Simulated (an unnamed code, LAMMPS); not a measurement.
# Molecular dynamics of glassy 77SiO2-6SrO-3MgO-10CaO-3Fe2O3 (mol %) (89 atoms), part 2 of 3

Wanted: a short trajectory of glassy 77SiO2-6SrO-3MgO-10CaO-3Fe2O3 (mol %) (89 atoms) with its pair distributions.

unnamed code; Kohn-Sham DFT, PBE, PAW (set soft_2), plane waves.

The cell: 24 Si, 2 Sr, 1 Mg, 3 Ca, 2 Fe and 57 O. The quench rate of 100 K/ps is many orders above laboratory rates. The starting topology of bonds comes from the classical model. Without a Hubbard term or exact exchange, open shells on Fe are likely too delocalised. Only the Γ point is sampled, in a cell whose shortest periodic width is 11 Å.

So far. Step 3 (Single point at the start): The r.m.s. force component of 0.93 eV/Å sets the starting point.

## (4) Dynamics started at 600 K

A Nosé–Hoover thermostat steers the temperature while disturbing the dynamics little. The time step is 1.0 fs.

File input.yaml:

```yaml
crystal:
  lattice:
    - [10.5227, 0.0, 0.0]
    - [0.0, 10.5227, 0.0]
    - [0.0, 0.0, 10.5227]
  atoms:
    [... the 89 atom lines of step 3 ...]
magnetization:
  spin_polarized: true
kpoints:
  mp_grid: { grid: [1, 1, 1] }
hamiltonian:
  xc: pbe
scf:
  occupations: { method: fermi_dirac, width: 0.025 }
  lower_state_search: "off"
output:
  forces: true
md:
  timestep: 1.0
  n_steps: 60
  ensemble: nvt_nose_hoover
  temperature: 600
  initial_velocities: maxwell_boltzmann
  seed: 6457
```

Launch:

```console
dft run input.yaml --threads 4 --pin off --max-ram 8192MiB --backend cpu --events-out ev --progress --plain --runs-dir out
```

Numbers of over 12 decimals in the logs are rounded to 6 here.

What it wrote:

```text
Warning: md: disabling space-group detection — thermal motion breaks the input geometry's symmetry, so no spatial operation reduces the k-mesh or symmetrises the density; time reversal is kept, so that k and −k are solved as one point where they differ and the mesh holds both, and exact exchange and, on two spinor components, a DFT+U term hold to it where the run has them: [...]
[...]
Crystal: 89 atoms, lattice volume = 1165.149 Å³
Basis set: ecut = 420 eV, 22887 PW (Γ), exchange–correlation on 144×144×144 points (8 copies of the dense FFT grid, shifted against one another)
Bands: 359, of which v1, the nominal top of the filled ones, is band 265 counted from 1 (264 counted from 0)
Symmetry: 1 space group operations
k-points: 1
[...]
Starting moments: Σ|m| = 10 μB on 2 of 89 sites
[...]
SCF iter   1: F=—  HF=-71192.560064 eV  |F-HF|=—  |Δ(HF+E_count)|=         —  Δρ=1.28e-1 (↑1.28e-1 ↓1.28e-1)  dr2=8.05e2  dr2_m=6.37e1  M=-0.165 μB ∫|m|=0.962 μB  β_m=0.30  ethr=3.10e-3  ⟨swp⟩=7.0  Hψ=3417  notcnv=0  defer=149
[...]
SCF iter  24: F=-71113.789735 eV  HF=-71113.789735 eV  |F-HF|=6.25e-8  |Δ(HF+E_count)|=   1.53e-8  Δρ=1.58e-6 (↑1.58e-6 ↓1.49e-6)  dr2=9.27e-8  dr2_m=6.06e-9  M=-0.000 μB ∫|m|=9.964 μB  ethr=1.89e-11  ⟨swp⟩=2.5  Hψ=2363  notcnv=0
SCF 1 converged in 24 iterations: F = -71113.789735 eV  dr2 = 9.27e-8
[...]
md step     0: t =     0.00 fs  T =   600.0 K  F+E_penalty+E_count = -71113.78973468 eV  E_kin = 6.824928 eV  conserved = -71106.96480674 eV  (24 SCF iters)
[... from here on, the SCF cycles and remarks between the steps are left out ...]
md step     1: t =     1.00 fs  T =   598.1 K  F+E_penalty+E_count = -71113.76784992 eV  E_kin = 6.803439 eV  conserved = -71106.96441192 eV  (10 SCF iters)
md step     2: t =     2.00 fs  T =   591.7 K  F+E_penalty+E_count = -71113.69355407 eV  E_kin = 6.730230 eV  conserved = -71106.96333055 eV  (10 SCF iters)
md step     3: t =     3.00 fs  T =   582.1 K  F+E_penalty+E_count = -71113.58301676 eV  E_kin = 6.621215 eV  conserved = -71106.96183376 eV  (10 SCF iters)
md step     4: t =     4.00 fs  T =   571.3 K  F+E_penalty+E_count = -71113.45889227 eV  E_kin = 6.498721 eV  conserved = -71106.96026727 eV  (10 SCF iters)
md step     5: t =     5.00 fs  T =   561.4 K  F+E_penalty+E_count = -71113.34494219 eV  E_kin = 6.386185 eV  conserved = -71106.95897841 eV  (10 SCF iters)
md step     6: t =     6.00 fs  T =   554.1 K  F+E_penalty+E_count = -71113.26064157 eV  E_kin = 6.302830 eV  conserved = -71106.95823606 eV  (10 SCF iters)
md step     7: t =     7.00 fs  T =   550.3 K  F+E_penalty+E_count = -71113.21700342 eV  E_kin = 6.259559 eV  conserved = -71106.95816583 eV  (10 SCF iters)
md step     8: t =     8.00 fs  T =   550.1 K  F+E_penalty+E_count = -71113.21461703 eV  E_kin = 6.257016 eV  conserved = -71106.95872146 eV  (10 SCF iters)
md step     9: t =     9.00 fs  T =   552.6 K  F+E_penalty+E_count = -71113.24431091 eV  E_kin = 6.286227 eV  conserved = -71106.95970867 eV  (10 SCF iters)
md step    10: t =    10.00 fs  T =   556.6 K  F+E_penalty+E_count = -71113.29008586 eV  E_kin = 6.331466 eV  conserved = -71106.96085089 eV  (10 SCF iters)
md step    11: t =    11.00 fs  T =   560.4 K  F+E_penalty+E_count = -71113.33332669 eV  E_kin = 6.374389 eV  conserved = -71106.96187221 eV  (10 SCF iters)
md step    12: t =    12.00 fs  T =   562.5 K  F+E_penalty+E_count = -71113.35705249 eV  E_kin = 6.398212 eV  conserved = -71106.96256714 eV  (10 SCF iters)
md step    13: t =    13.00 fs  T =   561.8 K  F+E_penalty+E_count = -71113.34915372 eV  E_kin = 6.390919 eV  conserved = -71106.96283703 eV  (10 SCF iters)
md step    14: t =    14.00 fs  T =   558.0 K  F+E_penalty+E_count = -71113.30403671 eV  E_kin = 6.346902 eV  conserved = -71106.96269181 eV  (10 SCF iters)
md step    15: t =    15.00 fs  T =   550.9 K  F+E_penalty+E_count = -71113.22261202 eV  E_kin = 6.266981 eV  conserved = -71106.96222459 eV  (10 SCF iters)
md step    16: t =    16.00 fs  T =   541.3 K  F+E_penalty+E_count = -71113.11095185 eV  E_kin = 6.157092 eV  conserved = -71106.96157794 eV  (10 SCF iters)
md step    17: t =    17.00 fs  T =   529.8 K  F+E_penalty+E_count = -71112.97815238 eV  E_kin = 6.026189 eV  conserved = -71106.96090535 eV  (10 SCF iters)
md step    18: t =    18.00 fs  T =   517.3 K  F+E_penalty+E_count = -71112.83399678 eV  E_kin = 5.883943 eV  conserved = -71106.96033387 eV  (10 SCF iters)
md step    19: t =    19.00 fs  T =   504.5 K  F+E_penalty+E_count = -71112.68696702 eV  E_kin = 5.738775 eV  conserved = -71106.95993984 eV  (10 SCF iters)
md step    20: t =    20.00 fs  T =   492.0 K  F+E_penalty+E_count = -71112.54302707 eV  E_kin = 5.596653 eV  conserved = -71106.95973793 eV  (9 SCF iters)
md step    21: t =    21.00 fs  T =   480.1 K  F+E_penalty+E_count = -71112.40539167 eV  E_kin = 5.460853 eV  conserved = -71106.95967982 eV  (9 SCF iters)
md step    22: t =    22.00 fs  T =   468.8 K  F+E_penalty+E_count = -71112.27523356 eV  E_kin = 5.332655 eV  conserved = -71106.95967481 eV  (10 SCF iters)
md step    23: t =    23.00 fs  T =   458.3 K  F+E_penalty+E_count = -71112.15297431 eV  E_kin = 5.212582 eV  conserved = -71106.95963359 eV  (10 SCF iters)
[...]
md step    53: t =    53.00 fs  T =   501.7 K  F+E_penalty+E_count = -71112.44324345 eV  E_kin = 5.706860 eV  conserved = -71106.96065847 eV  (10 SCF iters)
md step    54: t =    54.00 fs  T =   497.5 K  F+E_penalty+E_count = -71112.38353463 eV  E_kin = 5.658462 eV  conserved = -71106.96054174 eV  (10 SCF iters)
md step    55: t =    55.00 fs  T =   492.8 K  F+E_penalty+E_count = -71112.31882756 eV  E_kin = 5.605339 eV  conserved = -71106.96026315 eV  (10 SCF iters)
md step    56: t =    56.00 fs  T =   488.1 K  F+E_penalty+E_count = -71112.25408669 eV  E_kin = 5.552393 eV  conserved = -71106.95988594 eV  (11 SCF iters)
md step    57: t =    57.00 fs  T =   484.0 K  F+E_penalty+E_count = -71112.19562703 eV  E_kin = 5.505782 eV  conserved = -71106.95957572 eV  (10 SCF iters)
md step    58: t =    58.00 fs  T =   480.9 K  F+E_penalty+E_count = -71112.14859447 eV  E_kin = 5.470475 eV  conserved = -71106.95952963 eV  (10 SCF iters)
md step    59: t =    59.00 fs  T =   478.9 K  F+E_penalty+E_count = -71112.11404919 eV  E_kin = 5.447454 eV  conserved = -71106.95985249 eV  (10 SCF iters)
md step    60: t =    60.00 fs  T =   477.6 K  F+E_penalty+E_count = -71112.08744159 eV  E_kin = 5.432270 eV  conserved = -71106.96046390 eV  (10 SCF iters)
SCF converged after 10 iterations
Magnetization: -0.0000 μB (265.0000 up, 265.0000 down)
Absolute magnetization: 9.8718 μB (∫|ρ↑−ρ↓|, with the PAW one-centre terms)
[...]
Per-site moments (μB) at R_I (Å): [(2.3089263049071944e-5, 0.656525), (9.855773053394955e-5, 0.671090), (2.1777128510415273e-5, 0.632311), (6.200281993207992e-6, 0.638463), (1.3947246609286597e-6, 0.663397), [...]
Free energy (F): -71112.087442 eV
[...]
Internal energy: -71112.087434 eV  (E = F + TS)
E sigma→0 (E₀):  -71112.087438 eV
Entropy (-TS):   -0.000008 eV (-0.000 meV/atom)
Fermi energy:    5.604480 eV
[...]
--- Forces (eV/Å), atoms counted from 1 ---
  atom   1  Si     0.91430502    -2.93501355    -1.10459522
  atom   2  Si     0.07145330     0.68427164     2.49039388
  atom   3  Si    -0.42130346    -0.02792465    -1.07957535
  atom   4  Si    -0.30175103     1.71763150     1.96777621
  atom   5  Si     1.30691737    -1.50311620    -0.73138297
  atom   6  Si     0.55482445     0.05991727    -0.75328225
  atom   7  Si     0.02632984     0.00358047    -0.28823184
  atom   8  Si    -3.18375261    -0.65585776    -0.33200373
  atom   9  Si     1.67363819    -0.25579706    -2.45694399
  atom  10  Si    -0.00496143     0.96869200    -0.08594778
  atom  11  Si     0.49204946     0.55080598     3.60389531
  atom  12  Si     0.99507065    -1.07048930     0.93028915
  atom  13  Si    -0.95773859     1.40516123    -0.31242278
  atom  14  Si    -0.80839982     1.86748796     0.67279338
[...]
atom  88  O     -0.18845144    -0.66236685     0.68525711
  atom  89  O     -0.85796758     0.20828722     1.30666755
  max |Σ_I F_I| component: 6.18e-5 eV/Å
--- MD trajectory: 60 steps, t = 0.0 → 60.0 fs ---
  final state: T = 477.6 K   F+E_penalty+E_count = -71112.08744159 eV   E_kin = 5.432270 eV
  conserved energy: peak-to-peak 6.641e-3 eV (7.462e-5 eV/atom) over 60.0 fs
```

The job ended after 20 min (4 threads of Arm Neoverse V2, shared host; peak memory 2.5 GiB).

The program notes that it switched symmetry off.

The trajectory, sampled:

```tsv
time (fs)	T (K)	potential (meV/atom)	conserved (meV/atom)
0.0	600	0.0	0.00
4.0	571	3.7	0.05
8.0	550	6.5	0.07
12.0	562	4.9	0.03
16.0	541	7.6	0.04
20.0	492	14.0	0.06
24.0	448	19.7	0.06
28.0	421	23.3	0.06
32.0	410	24.9	0.06
36.0	417	24.2	0.07
40.0	460	19.0	0.05
44.0	502	14.0	0.03
48.0	513	13.1	0.04
52.0	505	14.5	0.05
56.0	488	17.3	0.06
60.0	478	19.1	0.05
```

Mean square displacement from the first frame to the last: Si 0.023 Å², Sr 0.040 Å², Mg 0.062 Å², Ca 0.048 Å², Fe 0.064 Å², O 0.048 Å².

Mean square displacement against time lag:

```tsv
time lag (fs)	Ca (Å²)	Fe (Å²)	Mg (Å²)	O (Å²)	Si (Å²)	Sr (Å²)
1.0	2.5e-5	2.5e-5	8.3e-5	7.4e-5	4.6e-5	1.6e-5
2.0	9.9e-5	1.0e-4	3.3e-4	2.9e-4	1.8e-4	6.4e-5
3.0	2.2e-4	2.3e-4	7.3e-4	6.6e-4	4.1e-4	1.4e-4
5.0	6.1e-4	6.3e-4	0.00199	0.00179	0.00111	3.9e-4
7.0	0.00119	0.00124	0.00380	0.00342	0.00211	7.7e-4
8.0	0.00155	0.00162	0.00489	0.00440	0.00270	0.00100
9.0	0.00195	0.00205	0.00609	0.00547	0.00335	0.00126
10.0	0.00240	0.00252	0.00739	0.00661	0.00405	0.00156
13.0	0.00399	0.00423	0.0118	0.0104	0.00633	0.00260
14.0	0.00459	0.00489	0.0133	0.0117	0.00713	0.00301
15.0	0.00523	0.00560	0.0150	0.0131	0.00794	0.00344
16.0	0.00591	0.00635	0.0166	0.0144	0.00876	0.00390
17.0	0.00661	0.00714	0.0182	0.0157	0.00957	0.00438
20.0	0.00890	0.00974	0.0232	0.0195	0.0119	0.00599
21.0	0.00971	0.0107	0.0248	0.0206	0.0127	0.00658
22.0	0.0105	0.0117	0.0264	0.0217	0.0134	0.00718
23.0	0.0114	0.0127	0.0279	0.0228	0.0141	0.00781
25.0	0.0132	0.0148	0.0308	0.0247	0.0154	0.00914
27.0	0.0150	0.0170	0.0335	0.0264	0.0165	0.0105
28.0	0.0159	0.0181	0.0347	0.0271	0.0170	0.0113
30.0	0.0179	0.0205	0.0370	0.0285	0.0180	0.0128
```

Over the second half of 60 fs the temperature averages 471 K, rising from about 412 to 486 K (means over the first and last quarter of that half). The conserved energy stays within 0.075 meV/atom, peak to peak. From first frame to last Fe has the largest mean square displacement, 0.064 Å² at the end; the farthest move is 0.43 Å. The mean temperature of 471 K lies well off the 600 K of the input, so the thermostat hasn't yet brought the run to equilibrium. The run spans 0.06 ps, too short for its means to be equilibrium values.

## (5) Structure statistics late in the run

The g(r) is a mean over the second half.

Density 2.88 g/cm³, 13.09 Å³ an atom.

Mean of 17 frames. Pair distribution functions g(r), in bins of 0.2 Å:

```tsv
r (Å)	total	O-O	O-Si	O-Ca	O-Fe	O-Sr	O-Mg
1.40	0.01	0.00	0.04	0.00	0.00	0.00	0.00
1.60	3.17	0.00	9.18	0.00	0.00	0.00	0.00
1.80	1.00	0.00	2.68	0.00	2.08	0.00	1.23
2.00	0.26	0.00	0.03	0.18	5.16	0.00	6.21
2.20	0.14	0.02	0.01	1.42	1.75	0.00	0.82
2.40	0.47	0.47	0.05	3.29	1.56	2.57	0.00
2.60	1.51	3.32	0.02	1.73	0.42	1.24	1.19
2.80	1.36	2.64	0.32	0.65	0.16	1.53	0.00
3.00	1.04	1.25	0.38	1.87	0.00	0.17	0.74
3.20	0.84	0.81	0.47	0.62	0.32	0.61	0.94
3.40	0.82	0.71	0.92	0.52	0.70	1.33	0.20
3.60	0.99	0.66	1.31	0.58	1.04	1.21	1.78
3.80	0.94	0.47	1.48	0.66	1.41	1.00	1.07
4.00	1.13	0.62	1.79	0.95	1.16	1.52	1.53
4.20	1.17	0.70	1.69	0.97	1.64	1.11	0.71
4.40	1.06	0.93	1.18	1.10	1.33	1.37	2.29
4.60	0.91	1.08	0.71	1.38	0.88	0.34	0.99
4.80	1.02	1.25	0.64	1.33	1.40	1.58	0.99
5.00	1.08	1.43	0.60	1.14	0.77	1.83	0.73
5.20	1.01	1.35	0.69	0.93	0.69	0.67	0.89
```

(Continued in part 3 of 3.)

[Logs are printed without paths, hosts, clocks, repeated set-up lines and the standing remarks that a program may print on its own settings, such as how far it seeks lower states.]

[Hosts, paths, dates, database ids (printed as entryN), source tags and the programs' standing remarks are cut or masked in the printed files.]
